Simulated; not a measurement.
# 1T-PbCl2 monolayer in a perpendicular field

Aim: how the 1T-PbCl2 monolayer screens a field along its normal, and what the field does to its bands. A positive field points along +c.

Main program and level: unnamed code; plane-wave DFT, PBE-D3(BJ), built-in PAW.

### Step 1. The starting structure

The cell holds 3 atoms: 2 Cl and 1 Pb. Cell: a = 3.375 Å, b = 3.375 Å, c = 36.794 Å, α = 90.0°, β = 90.0°, γ = 120.0°. Vacuum lies along c.

### Step 2. Relaxing the slab

The starting cell is a guess, so the in-plane lattice and the atoms are relaxed first, with the slab cut off from its images along the normal.

input.yaml reads:

```yaml
crystal:
  lattice:
    - [3.374642, 0.0, 0.0]
    - [-1.687321, 2.9225257007, 0.0]
    - [0.0, 0.0, 36.7943112867]
  atoms:
    - { symbol: Cl, position: [0.6666666667, 0.3333333333, 0.4606690384] }
    - { symbol: Pb, position: [0.0, 0.0, 0.5] }
    - { symbol: Cl, position: [0.3333333333, 0.6666666667, 0.5393309616] }
  periodic: [true, true, false]
kpoints:
  mp_grid: { grid: [12, 12, 1] }
hamiltonian:
  xc: pbe
  dispersion: d3bj
scf:
  occupations: { method: fermi_dirac, width: 0.05 }
  convergence: { dr2_threshold: 1.0e-09 }
relax:
  f_tol: 0.004
  max_steps: 90
  cell: {}
output:
  write_potential: true
  write_density: true
  volumetric_format: npy
```

Run with:

```sh
> dft run input.yaml --threads 2 --pin off --max-ram 3072MiB --backend cpu --events-out ev --progress --plain --runs-dir out
```

Numbers of over 12 decimals in the logs are rounded to 6 here.

What it wrote:

```text
Warning: relax.cell: scf.convergence.dr2_threshold = 1e-9 eV is looser than the 1.80436732379e-10 eV advised for a relaxation that steers and ends on the stress (1e-10 eV for each atom of the cell: 3, times the square of relax.cell.stress_2d_tol = 0.05 N/m over 12.9 Å (the atoms' height at the walk's start and 5 Å past either face), 3.878e-2 GPa, over a crystal's default 0.05). What an SCF threshold leaves in a stress goes as its square root, and in the free energy as the threshold itself, and one threshold admits the most on a small cell: [figures from the program's tests cut] Set scf.convergence.dr2_threshold to 1.80436732379e-10 eV or tighter. [rest of the remark cut]
Engine: dft, aarch64-unknown-linux-gnu
Pseudopotentials: kind: paw
Pseudopotential: Cl, paw, valence charge 7, recommended cutoff 420 eV (normal), Cl.paw
Pseudopotential: Pb, paw, valence charge 14, recommended cutoff 420 eV (normal), Pb.paw
Functional definition: PBE
  parameter kappa = 0.804
  parameter beta = 0.066725
  exchange = pbe_x(kappa = kappa, mu = beta*pi^2/3)
  correlation = pbe_c(beta = beta)
Crystal: 3 atoms, lattice volume = 362.883 Å³
Basis set: ecut = 420 eV, 7155 PW (Γ), exchange–correlation on 48×48×500 points (8 copies of the dense FFT grid, shifted against one another)
Bands: 18, of which v1, the nominal top of the filled ones, is band 14 counted from 1 (13 counted from 0)
Symmetry: 12 space group operations
Space group: P-3m1 (ITA 164), of the structure as read, at distance tolerance 7.1e-5 Å
k-points: 19 of 144
Non-local potential: Cl, projectors of the file, l = 0: 2, l = 1: 2, l = 2: 2
Non-local potential: Pb, projectors of the file, l = 0: 2, l = 1: 2, l = 2: 2, l = 3: 2
PAW form: soft (Blöchl's): semilocal exchange-correlation on the pseudo side does not see the compensation charge
PAW one-centre angular grid: Cl, 110 points (default); XC on 64 Gauss nodes
PAW one-centre angular grid: Pb, 590 points (default); XC on 64 Gauss nodes
Initial density: superposition of atomic densities (neutral atoms: chi_scale 0, normalization atom), corrected by the library's trained network
Initial wavefunctions: pseudopotential atomic-orbital guess
Functional: x = pbe(κ = 0.804, μ = 0.219515), c = pbe(β = 0.066725)
SCF iter   1: F=—  HF=-14063.818616 eV  |F-HF|=—  |Δ(HF+E_count)|=         —  Δρ=2.23e-3  dr2=2.37e-2  ethr=1.77e-3  ⟨swp⟩=19.3  Hψ=4303  notcnv=0
preconditioner: auto → Resta (q_TF=auto, 1.780 Å⁻¹)  ε∞=1.4  [insulator: Δε(μ)=1.953 eV  Ē_g=16.001 eV  σ=0.050 eV  W_gap=1.00  n_scr=20 (ndim 8)  ℏωp=10.3 eV  f_vac=0.814  D(μ)=0.00/eV (n_scr^D=0)  ε∞_Penn≈1.4  vacuum switching on, ρ_ref=1.9e-2 e/Å³]
SCF iter   2: F=—  HF=-14063.814730 eV  |F-HF|=—  |Δ(HF+E_count)|=   3.89e-3  Δρ=1.49e-3  dr2=5.75e-3  ethr=8.47e-5  ⟨swp⟩=3.8  Hψ=1164  notcnv=0
SCF iter   3: F=—  HF=-14063.815106 eV  |F-HF|=—  |Δ(HF+E_count)|=   3.76e-4  Δρ=6.44e-4  dr2=1.08e-3  ethr=2.05e-5  ⟨swp⟩=2.8  Hψ=590  notcnv=0
SCF iter   4: F=—  HF=-14063.815435 eV  |F-HF|=—  |Δ(HF+E_count)|=   3.29e-4  Δρ=1.12e-4  dr2=1.17e-4  ethr=3.85e-6  ⟨swp⟩=3.1  Hψ=711  notcnv=0
SCF iter   5: F=—  HF=-14063.815411 eV  |F-HF|=—  |Δ(HF+E_count)|=   2.37e-5  Δρ=3.65e-5  dr2=3.26e-6  ethr=4.19e-7  ⟨swp⟩=3.6  Hψ=849  notcnv=0
SCF iter   6: F=—  HF=-14063.815414 eV  |F-HF|=—  |Δ(HF+E_count)|=   2.90e-6  Δρ=9.41e-6  dr2=2.97e-7  ethr=1.16e-8  ⟨swp⟩=3.3  Hψ=833  notcnv=0
SCF iter   7: F=—  HF=-14063.815314 eV  |F-HF|=—  |Δ(HF+E_count)|=   1.00e-4  Δρ=2.41e-6  dr2=1.66e-8  ethr=1.06e-9  ⟨swp⟩=3.3  Hψ=750  notcnv=0
SCF iter   8: F=—  HF=-14063.815314 eV  |F-HF|=—  |Δ(HF+E_count)|=   7.07e-9  Δρ=8.47e-7  dr2=2.10e-9  ethr=5.94e-11  ⟨swp⟩=3.4  Hψ=872  notcnv=0
SCF iter   9: F=-14063.815314 eV  HF=-14063.815314 eV  |F-HF|=1.13e-10  |Δ(HF+E_count)|=  3.69e-10  Δρ=1.54e-7  dr2=8.85e-11  ethr=3.57e-12  ⟨swp⟩=12.6  Hψ=2926  notcnv=0
SCF 1 converged in 9 iterations: F = -14063.815314 eV  dr2 = 8.85e-11
  greatest PAW one-centre occupation: 0.986 electrons in one spin orbital (limit 2), on the Pb atom at site 1 (counted from 0), in its partial waves of l = 2
relax step   1: F+E_penalty+E_count = -14063.81531375 eV  Δ(F+E_penalty+E_count) = +0.000e0 eV  max|allowed force component| = 7.428e0 eV/Å  Δτ_max = 0.0000 Å  P = +39.449 N/m  Ω = 362.883 Å³  fix = [c, alpha, beta]  reactions: c +0.000 N/m  (9 SCF iters, accepted)
Crystal: 3 atoms, lattice volume = 373.103 Å³
Basis set: ecut = 420 eV, 7287 PW (Γ), exchange–correlation on 48×48×500 points (8 copies of the dense FFT grid, shifted against one another)
Initial density: handed on by an earlier stage of this run
Initial wavefunctions: those handed on with the density
iter 1 solved again at ethr=6.65e-4 eV; its pass at ethr=3.10e-3 eV (dr2=1.86e-1 eV) is discarded
SCF iter   1: F=—  HF=-14066.616193 eV  |F-HF|=—  |Δ(HF+E_count)|=         —  Δρ=3.96e-3  dr2=1.85e-1  ethr=6.65e-4  ⟨swp⟩=1.5  Hψ=3266  notcnv=0
preconditioner: auto → Resta (q_TF=auto, 1.772 Å⁻¹)  ε∞=1.4  [insulator: Δε(μ)=2.491 eV  Ē_g=15.286 eV  σ=0.050 eV  W_gap=1.00  n_scr=20 (ndim 8)  ℏωp=10.2 eV  f_vac=0.808  D(μ)=0.00/eV (n_scr^D=0)  ε∞_Penn≈1.4  vacuum switching on, ρ_ref=1.7e-2 e/Å³]
SCF iter   2: F=—  HF=-14066.576941 eV  |F-HF|=—  |Δ(HF+E_count)|=   3.93e-2  Δρ=1.84e-3  dr2=2.87e-2  ethr=6.61e-4  ⟨swp⟩=4.5  Hψ=787  notcnv=0
SCF iter   3: F=—  HF=-14066.570691 eV  |F-HF|=—  |Δ(HF+E_count)|=   6.25e-3  Δρ=8.46e-4  dr2=1.70e-3  ethr=1.02e-4  ⟨swp⟩=3.0  Hψ=687  notcnv=0
SCF iter   4: F=—  HF=-14066.571180 eV  |F-HF|=—  |Δ(HF+E_count)|=   4.88e-4  Δρ=1.50e-4  dr2=7.46e-5  ethr=6.08e-6  ⟨swp⟩=3.5  Hψ=799  notcnv=0
SCF iter   5: F=—  HF=-14066.571193 eV  |F-HF|=—  |Δ(HF+E_count)|=   1.33e-5  Δρ=3.76e-5  dr2=4.39e-6  ethr=2.66e-7  ⟨swp⟩=3.6  Hψ=842  notcnv=0
SCF iter   6: F=—  HF=-14066.571195 eV  |F-HF|=—  |Δ(HF+E_count)|=   2.59e-6  Δρ=8.28e-6  dr2=2.23e-7  ethr=1.57e-8  ⟨swp⟩=3.6  Hψ=823  notcnv=0
SCF iter   7: F=—  HF=-14066.571091 eV  |F-HF|=—  |Δ(HF+E_count)|=   1.04e-4  Δρ=2.14e-6  dr2=7.33e-9  ethr=7.97e-10  ⟨swp⟩=3.5  Hψ=817  notcnv=0
SCF iter   8: F=-14066.571091 eV  HF=-14066.571091 eV  |F-HF|=5.75e-10  |Δ(HF+E_count)|=   1.64e-8  Δρ=3.37e-7  dr2=2.75e-10  ethr=3.57e-12  ⟨swp⟩=13.7  Hψ=3258  notcnv=0
SCF 2 converged in 8 iterations: F = -14066.571091 eV  dr2 = 2.75e-10
  greatest PAW one-centre occupation: 0.984 electrons in one spin orbital (limit 2), on the Pb atom at site 1 (counted from 0), in its partial waves of l = 2
[...]
relax step   5: F+E_penalty+E_count = -14069.04666997 eV  Δ(F+E_penalty+E_count) = -2.463e-1 eV  max|allowed force component| = 2.552e-2 eV/Å  Δτ_max = 0.0344 Å  P = +2.490 N/m  Ω = 488.632 Å³  energy of the carried Pulay correction = -2.460e-3 eV  fix = [c, alpha, beta]  reactions: c +0.000 N/m  (7 SCF iters, accepted)
relax step   6: F+E_penalty+E_count = -14069.15583305 eV  Δ(F+E_penalty+E_count) = -1.092e-1 eV  max|allowed force component| = 1.130e-1 eV/Å  Δτ_max = 0.0683 Å  P = +0.426 N/m  Ω = 530.629 Å³  energy of the carried Pulay correction = -3.129e-3 eV  fix = [c, alpha, beta]  reactions: c +0.000 N/m  (8 SCF iters, accepted)
relax step   7: F+E_penalty+E_count = -14069.16696562 eV  Δ(F+E_penalty+E_count) = -1.113e-2 eV  max|allowed force component| = 9.802e-2 eV/Å  Δτ_max = 0.0432 Å  P = -0.280 N/m  Ω = 548.309 Å³  energy of the carried Pulay correction = -3.393e-3 eV  fix = [c, alpha, beta]  reactions: c -0.000 N/m  (7 SCF iters, accepted)
relax step   8: F+E_penalty+E_count = -14069.16905597 eV  Δ(F+E_penalty+E_count) = -2.090e-3 eV  max|allowed force component| = 2.282e-2 eV/Å  Δτ_max = 0.0254 Å  P = +0.089 N/m  Ω = 547.377 Å³  energy of the carried Pulay correction = -3.380e-3 eV  fix = [c, alpha, beta]  reactions: c +0.000 N/m  (6 SCF iters, accepted)
relax step   9: F+E_penalty+E_count = -14069.16917812 eV  Δ(F+E_penalty+E_count) = -1.221e-4 eV  max|allowed force component| = 5.508e-4 eV/Å  Δτ_max = 0.0037 Å  P = +0.004 N/m  Ω = 547.919 Å³  energy of the carried Pulay correction = -3.388e-3 eV  fix = [c, alpha, beta]  reactions: c +0.000 N/m  (6 SCF iters, accepted)
relax step  10: F+E_penalty+E_count = -14069.23767216 eV  Δ(F+E_penalty+E_count) = -6.849e-2 eV  max|allowed force component| = 1.046e-3 eV/Å  Δτ_max = 0.0000 Å  P = +1.011 N/m  Ω = 547.919 Å³  fix = [c, alpha, beta]  reactions: c +0.000 N/m  stress off target by 1.01e0 N/m on what of the cell is left free  SCF on the basis re-selected at this cell (its energy is not comparable with the rows above)  (7 SCF iters)
relax step  11: F+E_penalty+E_count = -14069.26631861 eV  Δ(F+E_penalty+E_count) = -2.865e-2 eV  max|allowed force component| = 1.544e-2 eV/Å  Δτ_max = 0.0486 Å  P = +0.475 N/m  Ω = 570.441 Å³  energy of the carried Pulay correction = -2.514e-4 eV  fix = [c, alpha, beta]  reactions: c +0.000 N/m  (7 SCF iters, accepted)
relax step  12: F+E_penalty+E_count = -14069.27750755 eV  Δ(F+E_penalty+E_count) = -1.119e-2 eV  max|allowed force component| = 7.131e-3 eV/Å  Δτ_max = 0.0607 Å  P = +0.010 N/m  Ω = 595.613 Å³  energy of the carried Pulay correction = -5.748e-4 eV  fix = [c, alpha, beta]  reactions: c +0.000 N/m  (7 SCF iters, accepted)
relax step  13: F+E_penalty+E_count = -14069.27754251 eV  Δ(F+E_penalty+E_count) = -3.496e-5 eV  max|allowed force component| = 1.580e-3 eV/Å  Δτ_max = 0.0054 Å  P = +0.011 N/m  Ω = 596.920 Å³  energy of the carried Pulay correction = -5.928e-4 eV  fix = [c, alpha, beta]  reactions: c +0.000 N/m  (6 SCF iters, accepted)
iter 1 solved again at ethr=8.01e-7 eV; its pass at ethr=3.10e-3 eV (dr2=2.24e-4 eV) is discarded
SCF iter   1: F=—  HF=-14069.277935 eV  |F-HF|=—  |Δ(HF+E_count)|=         —  Δρ=3.63e-5  dr2=1.48e-6  ethr=8.01e-7  ⟨swp⟩=4.5  Hψ=4229  notcnv=0
preconditioner: auto → Resta (q_TF=auto, 1.638 Å⁻¹)  ε∞=1.3  [insulator: Δε(μ)=3.110 eV  Ē_g=14.075 eV  σ=0.050 eV  W_gap=1.00  n_scr=18 (ndim 8)  ℏωp=8.0 eV  f_vac=0.820  D(μ)=0.00/eV (n_scr^D=0)  ε∞_Penn≈1.3  vacuum switching on, ρ_ref=1.4e-2 e/Å³]
SCF iter   2: F=—  HF=-14069.278047 eV  |F-HF|=—  |Δ(HF+E_count)|=   1.12e-4  Δρ=1.66e-5  dr2=2.52e-7  ethr=5.30e-9  ⟨swp⟩=2.9  Hψ=767  notcnv=0
SCF iter   3: F=—  HF=-14069.278088 eV  |F-HF|=—  |Δ(HF+E_count)|=   4.04e-5  Δρ=3.77e-6  dr2=2.57e-8  ethr=9.00e-10  ⟨swp⟩=2.7  Hψ=640  notcnv=0
SCF iter   4: F=—  HF=-14069.278092 eV  |F-HF|=—  |Δ(HF+E_count)|=   4.48e-6  Δρ=8.29e-7  dr2=4.19e-9  ethr=9.16e-11  ⟨swp⟩=3.1  Hψ=681  notcnv=0
SCF iter   5: F=-14069.278093 eV  HF=-14069.278093 eV  |F-HF|=4.67e-10  |Δ(HF+E_count)|=   2.92e-7  Δρ=1.45e-7  dr2=5.61e-11  ethr=3.57e-12  ⟨swp⟩=17.1  Hψ=3076  notcnv=0
SCF 14 converged in 5 iterations: F = -14069.278093 eV  dr2 = 5.61e-11
relax step  14: F+E_penalty+E_count = -14069.27809264 eV  Δ(F+E_penalty+E_count) = -5.501e-4 eV  max|allowed force component| = 1.528e-3 eV/Å  Δτ_max = 0.0000 Å  P = +0.009 N/m  Ω = 596.920 Å³  fix = [c, alpha, beta]  reactions: c +0.000 N/m  stress off target by 9.43e-3 N/m on what of the cell is left free  SCF on the basis re-selected at this cell (its energy is not comparable with the rows above)  (5 SCF iters)
basis re-selected at this cell: Δ(F+E_penalty+E_count) = -5.501e-4 eV, ΔP = -0.001 N/m vs the last step (what re-selecting the basis moved, of the pressure what is left beyond the Pulay correction that the steps carried, after the strain that the cell walked since its last selection, with what the two solves' SCF thresholds leave and, on support functions, any second-order correction that the steps lacked; it is no m [...]
WARN: The output density's exchange-correlation potential varies sharply where the density is thin. Do not read a vacuum level from v_tot or v_xc, or from such a field of the output density. On a cell that repeats whose density bears no net charge and no dipole along the vacuum's axis use v_es (v_loc + v_h of the components); under efield.dipole_correction with no amplitude use v_es + v_field, which holds any externa [...]
SCF converged after 5 iterations
Free energy (F): -14069.278093 eV
Harris-Foulkes:  -14069.278093 eV  (|F-HF|=4.67e-10)
Internal energy: -14069.278093 eV  (E = F + TS)
E sigma→0 (E₀):  -14069.278093 eV
Fermi energy:    -5.730831 eV
--- Per-component energies (eV) ---
  E_band       = -442.972623
  E_kinetic    = 606.934995
  E_local      = -35941.223451  (includes V_loc(G=0)·N_el)
  E_nonlocal   = 406.973087
  E_hartree    = 17591.136380
  E_xc         = -435.181941
  E_vxc        = -376.201521  (∫ρ·V_xc dr)
  E_paw        = -11720.211609  (= ΣΔE_a)
  E_vpaw       = -321.729092  (= ΣTr[D̂ρ^β])
  E_aug_tail   = 0.000228  (compensation charges beyond the density's cutoff)
  E_ewald      = 15422.731179
  E_disp       = -0.436961  (pairwise vdW)
  E_smearing   = -0.000000  (= −TS)
  E_closure    = -0.000000  (closes the sum)
  Σ components = -14069.278093   (vs F -14069.278093, Δ=0.00e0)
--- Forces (eV/Å), atoms counted from 1 ---
  atom   1  Cl    -0.00000000     0.00000000    -0.00152798
  atom   2  Pb     0.00000000     0.00000000     0.00000000
  atom   3  Cl     0.00000000    -0.00000000     0.00152798
  max |Σ_I F_I| component: 9.25e-18 eV/Å
--- 2D stress c σ (N/m, compression-positive) ---
        0.009429       0.000000      -0.000000
        0.000000       0.009429      -0.000000
       -0.000000      -0.000000       0.000000
  P = ½ c Tr σ = 0.0094 N/m
--- Band table (eV; the first three rows and the last of 19) ---
  k-point 0: bands = [... 10 lower, -8.5709, -8.5709, -8.4481, -7.9140, -4.2346, -2.4475, -2.4475, -0.5798]
  k-point 1: bands = [... 10 lower, -8.6345, -8.5358, -8.4419, -7.8078, -4.0730, -2.5749, -2.3884, -0.4409]
  k-point 2: bands = [... 10 lower, -8.7916, -8.4977, -8.4316, -7.6398, -3.7133, -2.7258, -2.2365, -0.1642]
  k-point 18: bands = [... 10 lower, -9.5110, -8.4548, -8.4548, -7.3451, -2.2550, -2.2550, -1.9834, 1.3366]
--- Relaxed structure (12 steps of the walk, 12 accepted, 2 SCFs on fresh bases) ---
  F+E_penalty+E_count = -14069.27809264 eV   max|allowed force component| = 1.528e-3 eV/Å   (the final SCF, on the basis selected at the relaxed cell)
  cell:  # Å, volume = 596.9196 Å³
    - [4.328149, 0, 0]
    - [-2.164075, 3.748287, 0]
    - [0, 0, 36.7943112867]
  atoms:
    - { symbol: Cl, position: [0.666667, 0.333333, 0.458721] }
    - { symbol: Pb, position: [0, 0, 0.5] }
    - { symbol: Cl, position: [0.333333, 0.666667, 0.541279] }
```

Elapsed: 75 s, on 2 threads of Arm Neoverse V2, shared host; peak memory 0.75 GiB.

Relaxation path:

```tsv
step	energy less that of the first step (eV)	largest force component (eV/Å)	volume (Å³)
1	0.0000	7.4281	362.88
2	-2.7558	4.0650	373.10
3	-4.4864	1.2274	409.96
4	-4.9851	0.3987	448.44
5	-5.2314	0.0255	488.63
6	-5.3405	0.1130	530.63
7	-5.3517	0.0980	548.31
8	-5.3537	0.0228	547.38
9	-5.3539	0.0006	547.92
10*	-5.4224	0.0010	547.92
11	-5.4510	0.0154	570.44
12	-5.4622	0.0071	595.61
13	-5.4622	0.0016	596.92
14*	-5.4628	0.0015	596.92
```

Relaxation steps marked * repeat the geometry before them on a plane-wave basis chosen anew for their cell, so energy and pressure can jump there.

Forces are held to the 12 operations that the run works with; a distortion that breaks them can't arise in this run.

```tsv
cell as run	before	after	change
a (Å)	3.375	4.328	+28.3 %
b (Å)	3.375	4.328	+28.3 %
```

The atoms that moved most (Å, along periodic axes as changes of fractional coordinates times the final cell, across vacuum about the mean position):

```tsv
atom	dx	dy	dz	length
Cl3	0.000	0.000	0.072	0.072
Cl1	0.000	0.000	-0.072	0.072
```

The relaxed structure:

```cif
data_structure
_symmetry_space_group_name_H-M 'P 1'
_symmetry_Int_Tables_number 1
_cell_length_a 4.3281
_cell_length_b 4.3281
_cell_length_c 36.7943
_cell_angle_alpha 90.000
_cell_angle_beta 90.000
_cell_angle_gamma 120.000
_cell_volume 596.92
loop_
_atom_site_label
_atom_site_type_symbol
_atom_site_fract_x
_atom_site_fract_y
_atom_site_fract_z
_atom_site_occupancy
Cl1 Cl 0.66667 0.33333 0.45872 1
Pb2 Pb 0.00000 0.00000 0.50000 1
Cl3 Cl 0.33333 0.66667 0.54128 1
```

This step gave:

* gap on the k-mesh: 3.111 eV

The lattice constant a goes from 3.375 to 4.328 Å.

(Continued in part 2 of 2.)

[Logs are printed without paths, hosts, clocks, repeated set-up lines and the standing remarks that a program may print on its own settings, such as how far it seeks lower states.]

[Hosts, paths, dates, database ids (printed as entryN), source tags and the programs' standing remarks are cut or masked in the printed files.]

[Maps of the electrostatic potential energy from the program leave out the sawtooth potential of an applied field or a dipole correction, so their vacuum need not be flat; planar profiles and work functions include it.]
